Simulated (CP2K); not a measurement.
# NEXAFS of cyanoketene from linear-response TDDFT, part 2 of 2

Aim: the absorption lines of gas-phase cyanoketene (O K and C K edges), atom by atom, and how they depend on functional, basis and the core-level correction.

CP2K 2026.2; core excitations of cyanoketene by linear-response TDDFT with core-valence separation.

So far. Step 2 (Relaxing the start structure): The optimisation converged. Bond lengths (Å): N1–C2 1.168, C2–C3 1.414, C3–C4 1.333, C4–O5 1.166, C–H 1.090. Step 4 (GW2X correction, O K edge): Against PBEh(45%) in aug-cc-pVDZ, the leading line moves by +4.80 eV, to 533.11 eV.

**5. C K edge, PBEh(45%), aug-cc-pVDZ**

Level of this step: core excitations by linear-response TDDFT with core-valence separation, all-electron GAPW, PBEh(45%) (CP2K).

One atom of each bonding pattern is excited: C2 (bonded to C and N), C3 (bonded to 2 C and H) and C4 (bonded to C and O).

Input file run.inp:

```
&GLOBAL
  PROJECT mol
  RUN_TYPE ENERGY
  PRINT_LEVEL LOW
  PREFERRED_DIAG_LIBRARY SCALAPACK
&END GLOBAL
&FORCE_EVAL
  &DFT
    BASIS_SET_FILE_NAME EMSL_BASIS_SETS
    POTENTIAL_FILE_NAME POTENTIAL
    AUTO_BASIS RI_XAS MEDIUM
    CHARGE 0
    &MGRID
      CUTOFF 300
      REL_CUTOFF 50
      NGRIDS 5
    &END MGRID
    &QS
      METHOD GAPW
    &END QS
    &POISSON
      PERIODIC NONE
      PSOLVER WAVELET
    &END POISSON
    &SCF
      SCF_GUESS RESTART
      EPS_SCF 1.0E-07
      MAX_SCF 60
    &END SCF
    &XC
      &XC_FUNCTIONAL
        &HYB_GGA_XC_PBEH
          _BETA 0.45
        &END HYB_GGA_XC_PBEH
      &END XC_FUNCTIONAL
      &HF
        FRACTION 0.45
        &MEMORY
          MAX_MEMORY 4800
        &END MEMORY
      &END HF
    &END XC
    &XAS_TDP
      &DONOR_STATES
        DEFINE_EXCITED BY_INDEX
        ATOM_LIST 2 3 4
        STATE_TYPES 1s 1s 1s
        N_SEARCH 5
        LOCALIZE
      &END DONOR_STATES
      TAMM_DANCOFF T
      N_EXCITED 30
      GRID C 150 200
      &KERNEL
        RI_REGION 3
        &XC_FUNCTIONAL
          &HYB_GGA_XC_PBEH
            _BETA 0.45
          &END HYB_GGA_XC_PBEH
        &END XC_FUNCTIONAL
        &EXACT_EXCHANGE
          FRACTION 0.45
        &END EXACT_EXCHANGE
      &END KERNEL
    &END XAS_TDP
    &LOCALIZE
    &END LOCALIZE
  &END DFT
  &SUBSYS
    &CELL
      ABC 13 13 13
      PERIODIC NONE
    &END CELL
    &TOPOLOGY
      &CENTER_COORDINATES
      &END CENTER_COORDINATES
    &END TOPOLOGY
    &COORD
      N     2.232225   -0.772631   -0.039368
      C     1.207837   -0.215769    0.036050
      C    -0.033482    0.455925    0.126937
      C    -1.161372   -0.197642   -0.152010
      O    -2.145959   -0.772064   -0.397560
      H    -0.099248    1.502181    0.425952
    &END COORD
    &KIND N
      BASIS_SET aug-cc-pVDZ
      POTENTIAL ALL
    &END KIND
    &KIND C
      BASIS_SET aug-cc-pVDZ
      POTENTIAL ALL
    &END KIND
    &KIND O
      BASIS_SET aug-cc-pVDZ
      POTENTIAL ALL
    &END KIND
    &KIND H
      BASIS_SET aug-cc-pVDZ
      POTENTIAL ALL
    &END KIND
  &END SUBSYS
&END FORCE_EVAL
```

The run is started by

```console
$ OMP_NUM_THREADS=2 cp2k.psmp -i run.inp -o run.out
```

Numbers of over 12 decimals in the logs are rounded to 6 here.

The log of the run:

```text
 [... SCF ...]
 Total energy:                                              -244.590450
 [...]
  # Start of calculations for donor state of type 1s for atom   3 of kind C
    The following localized MO(s) have been associated with the donor state(s)
    based on the overlap with the components of a minimal STO basis:
                                             Spin   MO index     overlap(sum)
                                                1          4          0.99153
[...]
Mulliken population analysis retricted to the associated MO(s) yields:
                                                  Spin  MO index     charge
                                                     1         5      0.996
    Calculations done:
    First singlet XAS excitation energy (eV):                282.417883
  !===========================================================================!
  !     End of TDDFPT driven X-rays absorption spectroscopy calculations      !
  !===========================================================================!
 ENERGY| Total FORCE_EVAL ( QS ) energy [hartree]           -244.590450
```

Run time: 23 s. Hardware: 2 threads of Arm Neoverse V1, shared host; peak memory 1.4 GiB; 38 s of CPU time.

124 basis functions. The leading line of an atom is its first one with 35 % of the strongest within 2.5 eV of its lowest line over the strength cut. The first lines with a strength over 0.0015, states within 0.01 eV together:

```csv
atom,energy (eV),states,"strength, one atom"
C2 (bonded to C and N),282.42,1,0.0412
,282.78,1,0.0465
,283.71,1,0.0195
,286.64,1,0.0186
,287.95,1,0.0042
,288.41,1,0.0020
,288.60,1,0.0021
C3 (bonded to 2 C and H),283.50,1,0.0242
,285.24,1,0.0031
,285.66,1,0.0065
,286.69,1,0.0153
,287.05,1,0.0254
,287.21,1,0.0108
,288.74,1,0.0054
C4 (bonded to C and O),282.42,1,0.0757
,284.89,1,0.0709
,289.59,1,0.0023
,290.26,1,0.0026
,290.55,1,0.0023
,290.58,1,0.0021
,292.16,1,0.0019
```

On this uncorrected scale the thresholds (GW2X ionisation energy less its shift, from the run below) lie at C2 287.8, C3 288.1 and C4 291.2 eV; lines above them are discretised continuum.

Broadened with Gaussians of full width 0.5 eV, alike atoms added (oscillator strength per eV; rows of zeros left out):

```
E (eV)    sum     C2     C3     C4
281.75  0.002  0.001  0.000  0.001
282.00  0.031  0.011  0.000  0.020
282.25  0.163  0.061  0.000  0.102
282.50  0.242  0.109  0.001  0.132
282.75  0.153  0.109  0.000  0.044
283.00  0.059  0.052  0.003  0.004
283.25  0.035  0.011  0.023  0.000
283.50  0.068  0.023  0.045  0.000
283.75  0.058  0.036  0.022  0.000
284.00  0.017  0.014  0.003  0.000
284.25  0.003  0.001  0.000  0.001
284.50  0.024  0.000  0.000  0.024
284.75  0.106  0.000  0.000  0.106
285.00  0.120  0.000  0.003  0.117
285.25  0.041  0.001  0.008  0.033
285.50  0.016  0.002  0.012  0.002
285.75  0.012  0.001  0.011  0.000
286.00  0.004  0.000  0.004  0.000
286.25  0.011  0.007  0.004  0.000
286.50  0.050  0.029  0.022  0.000
286.75  0.078  0.031  0.047  0.000
287.00  0.079  0.010  0.068  0.000
287.25  0.053  0.002  0.051  0.000
287.50  0.015  0.001  0.014  0.000
287.75  0.007  0.005  0.002  0.000
288.00  0.010  0.008  0.001  0.000
288.25  0.010  0.007  0.002  0.001
288.50  0.023  0.009  0.013  0.000
288.75  0.033  0.007  0.027  0.000
289.00  0.023  0.002  0.021  0.000
289.25  0.041  0.001  0.039  0.001
289.50  0.082  0.002  0.076  0.004
289.75  0.057  0.004  0.050  0.004
290.00  0.019  0.003  0.012  0.003
290.25  0.015  0.001  0.006  0.008
290.50  0.015  0.001  0.004  0.010
290.75  0.010  0.003  0.001  0.006
291.00  0.008  0.004  0.002  0.001
291.25  0.020  0.010  0.008  0.002
291.50  0.045  0.014  0.027  0.003
291.75  0.051  0.006  0.041  0.004
292.00  0.037  0.003  0.029  0.006
292.25  0.022  0.003  0.013  0.006
292.50  0.011  0.002  0.005  0.004
292.75  0.009  0.003  0.004  0.001
293.00  0.014  0.008  0.005  0.001
293.25  0.019  0.011  0.007  0.002
293.50  0.017  0.006  0.009  0.002
293.75  0.010  0.002  0.005  0.002
294.00  0.008  0.002  0.004  0.002
294.25  0.010  0.002  0.007  0.001
294.50  0.017  0.001  0.015  0.001
294.75  0.031  0.001  0.024  0.006
```

**6. GW2X correction, C K edge**

Changed: GW2X switched on. The orbitals of the earlier run with this functional and basis are copied in, so most of the SCF is skipped.

Edit run.inp of step 5 so:

```diff
@@ -64,2 +64,4 @@
       &END KERNEL
+      &GW2X
+      &END GW2X
     &END XAS_TDP
```

The log of the run:

```text
 [... SCF ...]
 Total energy:                                              -244.590450
 [...]
  # Start of calculations for donor state of type 1s for atom   3 of kind C
    The following localized MO(s) have been associated with the donor state(s)
    based on the overlap with the components of a minimal STO basis:
                                             Spin   MO index     overlap(sum)
                                                1          4          0.99153
[...]
4                        0.000001
      Final GW2X shift for this donor MO (eV):   6.536172
    Calculations done:
    First singlet XAS excitation energy (eV):                288.954055
    Ionization potentials for XPS (GW2X):                    294.325899
  !===========================================================================!
  !     End of TDDFPT driven X-rays absorption spectroscopy calculations      !
  !===========================================================================!
 ENERGY| Total FORCE_EVAL ( QS ) energy [hartree]           -243.470379
```

Run time: 24 s. Hardware: 2 threads; peak memory 1.4 GiB.

The closing ENERGY line (-243.470 Ha) differs from the SCF total energy (-244.590 Ha); it is printed after the GW2X step and isn't used here.

Against PBEh(45%) in aug-cc-pVDZ, the leading lines move by +6.53 eV (C2, to 288.95), +5.85 eV (C3, to 289.35) and +6.88 eV (C4, to 289.30).

```csv
atom,GW2X shift (eV),core ionisation energy (eV),leading line (eV),term value (eV)
C2,6.54,294.33,288.95,5.38
C3,5.85,293.94,289.35,4.59
C4,6.88,298.13,289.30,8.83
```

**7. Another functional, O K edge**

Changed: functional from PBEh(45%) to PBE.

Input file run.inp:

```
&GLOBAL
  PROJECT mol
  RUN_TYPE ENERGY
  PRINT_LEVEL LOW
  PREFERRED_DIAG_LIBRARY SCALAPACK
&END GLOBAL
&FORCE_EVAL
  &DFT
    BASIS_SET_FILE_NAME EMSL_BASIS_SETS
    POTENTIAL_FILE_NAME POTENTIAL
    AUTO_BASIS RI_XAS MEDIUM
    CHARGE 0
    &MGRID
      CUTOFF 300
      REL_CUTOFF 50
      NGRIDS 5
    &END MGRID
    &QS
      METHOD GAPW
    &END QS
    &POISSON
      PERIODIC NONE
      PSOLVER WAVELET
    &END POISSON
    &SCF
      SCF_GUESS ATOMIC
      EPS_SCF 1.0E-07
      MAX_SCF 60
    &END SCF
    &XC
      &XC_FUNCTIONAL
        &PBE
        &END PBE
      &END XC_FUNCTIONAL
    &END XC
    &XAS_TDP
      &DONOR_STATES
        DEFINE_EXCITED BY_INDEX
        ATOM_LIST 5
        STATE_TYPES 1s
        N_SEARCH 5
        LOCALIZE
      &END DONOR_STATES
      TAMM_DANCOFF T
      N_EXCITED 30
      GRID O 150 200
      &KERNEL
        RI_REGION 3
        &XC_FUNCTIONAL
          &PBE
          &END PBE
        &END XC_FUNCTIONAL
      &END KERNEL
    &END XAS_TDP
    &LOCALIZE
    &END LOCALIZE
  &END DFT
  &SUBSYS
    &CELL
      ABC 13 13 13
      PERIODIC NONE
    &END CELL
    &TOPOLOGY
      &CENTER_COORDINATES
      &END CENTER_COORDINATES
    &END TOPOLOGY
    &COORD
      N     2.232225   -0.772631   -0.039368
      C     1.207837   -0.215769    0.036050
      C    -0.033482    0.455925    0.126937
      C    -1.161372   -0.197642   -0.152010
      O    -2.145959   -0.772064   -0.397560
      H    -0.099248    1.502181    0.425952
    &END COORD
    &KIND N
      BASIS_SET aug-cc-pVDZ
      POTENTIAL ALL
    &END KIND
    &KIND C
      BASIS_SET aug-cc-pVDZ
      POTENTIAL ALL
    &END KIND
    &KIND O
      BASIS_SET aug-cc-pVDZ
      POTENTIAL ALL
    &END KIND
    &KIND H
      BASIS_SET aug-cc-pVDZ
      POTENTIAL ALL
    &END KIND
  &END SUBSYS
&END FORCE_EVAL
```

The log of the run:

```text
 [... SCF ...]
 Total energy:                                              -244.599202
 [...]
  # Start of calculations for donor state of type 1s for atom   5 of kind O
    The following localized MO(s) have been associated with the donor state(s)
    based on the overlap with the components of a minimal STO basis:
                                             Spin   MO index     overlap(sum)
                                                1          1          0.99543
    The next best overlap for spin 1 is 0.00000 for MO with index    1
    Mulliken population analysis retricted to the associated MO(s) yields:
                                                  Spin  MO index     charge
                                                     1         1      0.996
    Calculations done:
    First singlet XAS excitation energy (eV):                510.846077
  !===========================================================================!
  !     End of TDDFPT driven X-rays absorption spectroscopy calculations      !
  !===========================================================================!
 ENERGY| Total FORCE_EVAL ( QS ) energy [hartree]           -244.599202
```

Elapsed: 56 s, on 2 threads; peak memory 1.1 GiB; 88 s of CPU time.

Against PBEh(45%) in aug-cc-pVDZ, the leading line moves by -17.46 eV, to 510.85 eV; the strength of O5's goes from 0.0434 to 0.0276. The next line of O5 over the strength cut lies 1.63 eV higher, against 3.10.

**8. Another functional, C K edge**

Changed: functional from PBEh(45%) to PBEh(60%).

Edit run.inp of step 5 so:

```diff
@@ -25,3 +25,3 @@
     &SCF
-      SCF_GUESS RESTART
+      SCF_GUESS ATOMIC
       EPS_SCF 1.0E-07
@@ -32,3 +32,3 @@
         &HYB_GGA_XC_PBEH
-          _BETA 0.45
+          _BETA 0.60
         &END HYB_GGA_XC_PBEH
@@ -36,3 +36,3 @@
       &HF
-        FRACTION 0.45
+        FRACTION 0.6
         &MEMORY
@@ -57,3 +57,3 @@
           &HYB_GGA_XC_PBEH
-            _BETA 0.45
+            _BETA 0.60
           &END HYB_GGA_XC_PBEH
@@ -61,3 +61,3 @@
         &EXACT_EXCHANGE
-          FRACTION 0.45
+          FRACTION 0.6
         &END EXACT_EXCHANGE
```

The log of the run:

```text
 [... SCF ...]
 Total energy:                                              -244.592068
 [...]
  # Start of calculations for donor state of type 1s for atom   3 of kind C
    The following localized MO(s) have been associated with the donor state(s)
    based on the overlap with the components of a minimal STO basis:
                                             Spin   MO index     overlap(sum)
                                                1          4          0.99256
[...]
Mulliken population analysis retricted to the associated MO(s) yields:
                                                  Spin  MO index     charge
                                                     1         5      0.997
    Calculations done:
    First singlet XAS excitation energy (eV):                286.424186
  !===========================================================================!
  !     End of TDDFPT driven X-rays absorption spectroscopy calculations      !
  !===========================================================================!
 ENERGY| Total FORCE_EVAL ( QS ) energy [hartree]           -244.592068
```

Run time: 67 s. Hardware: 2 threads; peak memory 1.4 GiB.

Against PBEh(45%) in aug-cc-pVDZ, the leading lines move by +4.00 eV (C2, to 286.42), +4.34 eV (C3, to 287.84) and +3.60 eV (C4, to 286.02); the strength of C2's goes from 0.0412 to 0.0568.

**9. Another basis, O K edge**

Changed: basis from aug-cc-pVDZ to pc-2.

Input file run.inp:

```
&GLOBAL
  PROJECT mol
  RUN_TYPE ENERGY
  PRINT_LEVEL LOW
  PREFERRED_DIAG_LIBRARY SCALAPACK
&END GLOBAL
&FORCE_EVAL
  &DFT
    BASIS_SET_FILE_NAME EMSL_BASIS_SETS
    POTENTIAL_FILE_NAME POTENTIAL
    AUTO_BASIS RI_XAS MEDIUM
    CHARGE 0
    &MGRID
      CUTOFF 300
      REL_CUTOFF 50
      NGRIDS 5
    &END MGRID
    &QS
      METHOD GAPW
    &END QS
    &POISSON
      PERIODIC NONE
      PSOLVER WAVELET
    &END POISSON
    &SCF
      SCF_GUESS ATOMIC
      EPS_SCF 1.0E-07
      MAX_SCF 60
    &END SCF
    &XC
      &XC_FUNCTIONAL
        &HYB_GGA_XC_PBEH
          _BETA 0.45
        &END HYB_GGA_XC_PBEH
      &END XC_FUNCTIONAL
      &HF
        FRACTION 0.45
        &MEMORY
          MAX_MEMORY 4800
        &END MEMORY
      &END HF
    &END XC
    &XAS_TDP
      &DONOR_STATES
        DEFINE_EXCITED BY_INDEX
        ATOM_LIST 5
        STATE_TYPES 1s
        N_SEARCH 5
        LOCALIZE
      &END DONOR_STATES
      TAMM_DANCOFF T
      N_EXCITED 30
      GRID O 150 200
      &KERNEL
        RI_REGION 3
        &XC_FUNCTIONAL
          &HYB_GGA_XC_PBEH
            _BETA 0.45
          &END HYB_GGA_XC_PBEH
        &END XC_FUNCTIONAL
        &EXACT_EXCHANGE
          FRACTION 0.45
        &END EXACT_EXCHANGE
      &END KERNEL
    &END XAS_TDP
    &LOCALIZE
    &END LOCALIZE
  &END DFT
  &SUBSYS
    &CELL
      ABC 13 13 13
      PERIODIC NONE
    &END CELL
    &TOPOLOGY
      &CENTER_COORDINATES
      &END CENTER_COORDINATES
    &END TOPOLOGY
    &COORD
      N     2.232225   -0.772631   -0.039368
      C     1.207837   -0.215769    0.036050
      C    -0.033482    0.455925    0.126937
      C    -1.161372   -0.197642   -0.152010
      O    -2.145959   -0.772064   -0.397560
      H    -0.099248    1.502181    0.425952
    &END COORD
    &KIND N
      BASIS_SET pc-2
      POTENTIAL ALL
    &END KIND
    &KIND C
      BASIS_SET pc-2
      POTENTIAL ALL
    &END KIND
    &KIND O
      BASIS_SET pc-2
      POTENTIAL ALL
    &END KIND
    &KIND H
      BASIS_SET pc-2
      POTENTIAL ALL
    &END KIND
  &END SUBSYS
&END FORCE_EVAL
```

The log of the run:

```text
 [... SCF ...]
 Total energy:                                              -244.649952
 [...]
  # Start of calculations for donor state of type 1s for atom   5 of kind O
    The following localized MO(s) have been associated with the donor state(s)
    based on the overlap with the components of a minimal STO basis:
                                             Spin   MO index     overlap(sum)
                                                1          1          0.99907
    The next best overlap for spin 1 is 0.00000 for MO with index    1
    Mulliken population analysis retricted to the associated MO(s) yields:
                                                  Spin  MO index     charge
                                                     1         1      1.000
    Calculations done:
    First singlet XAS excitation energy (eV):                527.725567
  !===========================================================================!
  !     End of TDDFPT driven X-rays absorption spectroscopy calculations      !
  !===========================================================================!
 ENERGY| Total FORCE_EVAL ( QS ) energy [hartree]           -244.649952
```

Wall time 60 s (2 threads); peak memory 1.6 GiB.

Against PBEh(45%) in aug-cc-pVDZ, the leading line moves by -0.58 eV, to 527.73 eV; the strength of O5's goes from 0.0434 to 0.0454.

```
            atom  energy (eV)  states  strength, one atom
O5 (bonded to C)       527.73       1              0.0454
                       530.81       1              0.0294
                       533.50       1              0.0069
                       535.04       1              0.0032
```

**10. Another basis, C K edge**

Changed: basis from aug-cc-pVDZ to pc-2. The orbitals of the earlier run with this functional and basis are copied in, so most of the SCF is skipped.

Edit run.inp of step 5 so:

```diff
@@ -86,3 +86,3 @@
     &KIND N
-      BASIS_SET aug-cc-pVDZ
+      BASIS_SET pc-2
       POTENTIAL ALL
@@ -90,3 +90,3 @@
     &KIND C
-      BASIS_SET aug-cc-pVDZ
+      BASIS_SET pc-2
       POTENTIAL ALL
@@ -94,3 +94,3 @@
     &KIND O
-      BASIS_SET aug-cc-pVDZ
+      BASIS_SET pc-2
       POTENTIAL ALL
@@ -98,3 +98,3 @@
     &KIND H
-      BASIS_SET aug-cc-pVDZ
+      BASIS_SET pc-2
       POTENTIAL ALL
```

The log of the run:

```text
 [... SCF ...]
 Total energy:                                              -244.649952
 [...]
  # Start of calculations for donor state of type 1s for atom   3 of kind C
    The following localized MO(s) have been associated with the donor state(s)
    based on the overlap with the components of a minimal STO basis:
                                             Spin   MO index     overlap(sum)
                                                1          4          0.99866
[...]
Mulliken population analysis retricted to the associated MO(s) yields:
                                                  Spin  MO index     charge
                                                     1         5      0.999
    Calculations done:
    First singlet XAS excitation energy (eV):                282.044197
  !===========================================================================!
  !     End of TDDFPT driven X-rays absorption spectroscopy calculations      !
  !===========================================================================!
 ENERGY| Total FORCE_EVAL ( QS ) energy [hartree]           -244.649952
```

Run time: 29 s. Hardware: 2 threads; peak memory 1.6 GiB.

Against PBEh(45%) in aug-cc-pVDZ, the leading lines move by -0.38 eV (C2, to 282.04), -0.31 eV (C3, to 283.19) and -0.34 eV (C4, to 282.08); the strength of C2's goes from 0.0412 to 0.0429.

| atom | energy (eV) | states | strength, one atom |
| --- | --- | --- | --- |
| C2 (bonded to C and N) | 282.04 | 1 | 0.0429 |
|  | 282.41 | 1 | 0.0488 |
|  | 283.34 | 1 | 0.0209 |
|  | 285.56 | 1 | 0.0017 |
| C3 (bonded to 2 C and H) | 283.19 | 1 | 0.0253 |
|  | 285.05 | 1 | 0.0053 |
|  | 285.57 | 1 | 0.0045 |
|  | 286.88 | 1 | 0.0280 |
| C4 (bonded to C and O) | 282.08 | 1 | 0.0798 |
|  | 284.52 | 1 | 0.0751 |
|  | 289.31 | 1 | 0.0037 |
|  | 290.76 | 1 | 0.0023 |

**11. The O K edge level by level**

```csv
level,exact exchange (%),O5 (eV)
PBE,0,510.85
PBEh(45%),45,528.31
PBEh(45%) + GW2X,45,533.11
```

Leading lines.

**12. The C K edge level by level**

```csv
level,exact exchange (%),C2 (eV),C3 (eV),C4 (eV)
PBEh(45%),45,282.42,283.50,282.42
PBEh(60%),60,286.42,287.84,286.02
PBEh(45%) + GW2X,45,288.95,289.35,289.30
```

Leading lines.

**13. What came out**

| Item | Value |
| --- | --- |
| O 1s ionisation energy, PBEh(45%) + GW2X | O5 541.22 eV |
| C 1s ionisation energy, PBEh(45%) + GW2X | C2 294.33, C3 293.94 and C4 298.13 eV |
| O K edge, leading lines, PBEh(45%) + GW2X | O5 533.11 eV |
| C K edge, leading lines, PBEh(45%) + GW2X | C2 288.95 eV, C3 289.35 eV and C4 289.30 eV |

**Reading.** At the O K edge the leading line of O5 moves from 510.9 eV (PBE) to 528.3 eV (PBEh(45%)); with GW2X it lies at 533.1 eV (PBEh(45%)). At the C K edge the leading line of C2 moves from 282.4 eV (PBEh(45%)) to 286.4 eV (PBEh(60%)); with GW2X it lies at 288.9 eV (PBEh(45%)). At PBEh(45%) + GW2X the leading lines run from C2 (bonded to C and N) to C3 (bonded to 2 C and H) over 0.40 eV. Lines are vertical, at one geometry, with no vibrational structure. GW2X ionisation energies and lines can be off by 1 to 2 eV either way, and a good line position may hide errors that cancel. These values hold no scalar relativity, about 0.4 eV for O 1s. Rydberg lines, and the discretised continuum above threshold, depend on the basis and the box.

[Banner, clock and machine lines of the logs are left out without a mark of their own.]

[Logs are printed without paths, hosts, clocks, repeated set-up lines and the standing remarks that a program may print on its own settings, such as how far it seeks lower states.]

[Hosts, paths, dates, database ids (printed as entryN), source tags and the programs' standing remarks are cut or masked in the printed files.]
